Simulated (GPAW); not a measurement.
Computed results, one entry a study.

### STM contrast on Nb2COS MXene monolayer

The cell holds 5 atoms: 1 S, 2 Nb, 1 C and 1 O. Cell: a = 3.182 Å, b = 3.182 Å, c = 21.181 Å, α = 90.0°, β = 90.0°, γ = 120.0°. Vacuum lies along c.

```yaml
method: GPAW, PAW setups; slab in vacuum (and 1 further level or step)
program: GPAW 26.7.0
settings_of_one_run: mode pw, cutoff 500 eV, PBE, k mesh (12, 12), fermi-dirac smearing, smearing width 0.05 eV, nbands 160, dipole on, probe 5.8 Å, height 3 Å, vac 8 Å, STM (-0.5, 0.5) V
cost: 2 runs, 17 min in all on 1 thread of Intel Xeon Platinum 8375C at 2.90GHz (Ice Lake), shared host (the runs of this entry)
notes: The images are of Tersoff-Hamann type: an s-wave tip, no tip-sample forces, heights closer than in a microscope. The relaxation of atoms and cell ran in a fully periodic cell without the dipole layer, so the atoms of this polar layer felt a small spurious field. The layer’s cell and atoms come from the relaxation; spin-orbit coupling and temperature are left out.
work_function_upper_and_lower_face: 5.582 and 5.480 eV
dipole_along_the_normal: -0.00548 e Å
corrugation_at_minus_0p5_v: 0.241 Å
corrugation_at_0p5_v: 0.257 Å
```

The tip height varies by 0.24 to 0.26 Å over the cell, much the same at every bias tried. Negative sample bias images filled states, positive bias empty ones. The two faces differ by 0.10 eV, the step that the slab's dipole makes (e p/(ε0 A) gives 0.11 eV), so the dipole layer is needed.

[Logs are printed without paths, hosts, clocks, repeated set-up lines and the standing remarks that a program may print on its own settings, such as how far it seeks lower states.]

[Hosts, paths, dates, database ids (printed as entryN), source tags and the programs' standing remarks are cut or masked in the printed files.]
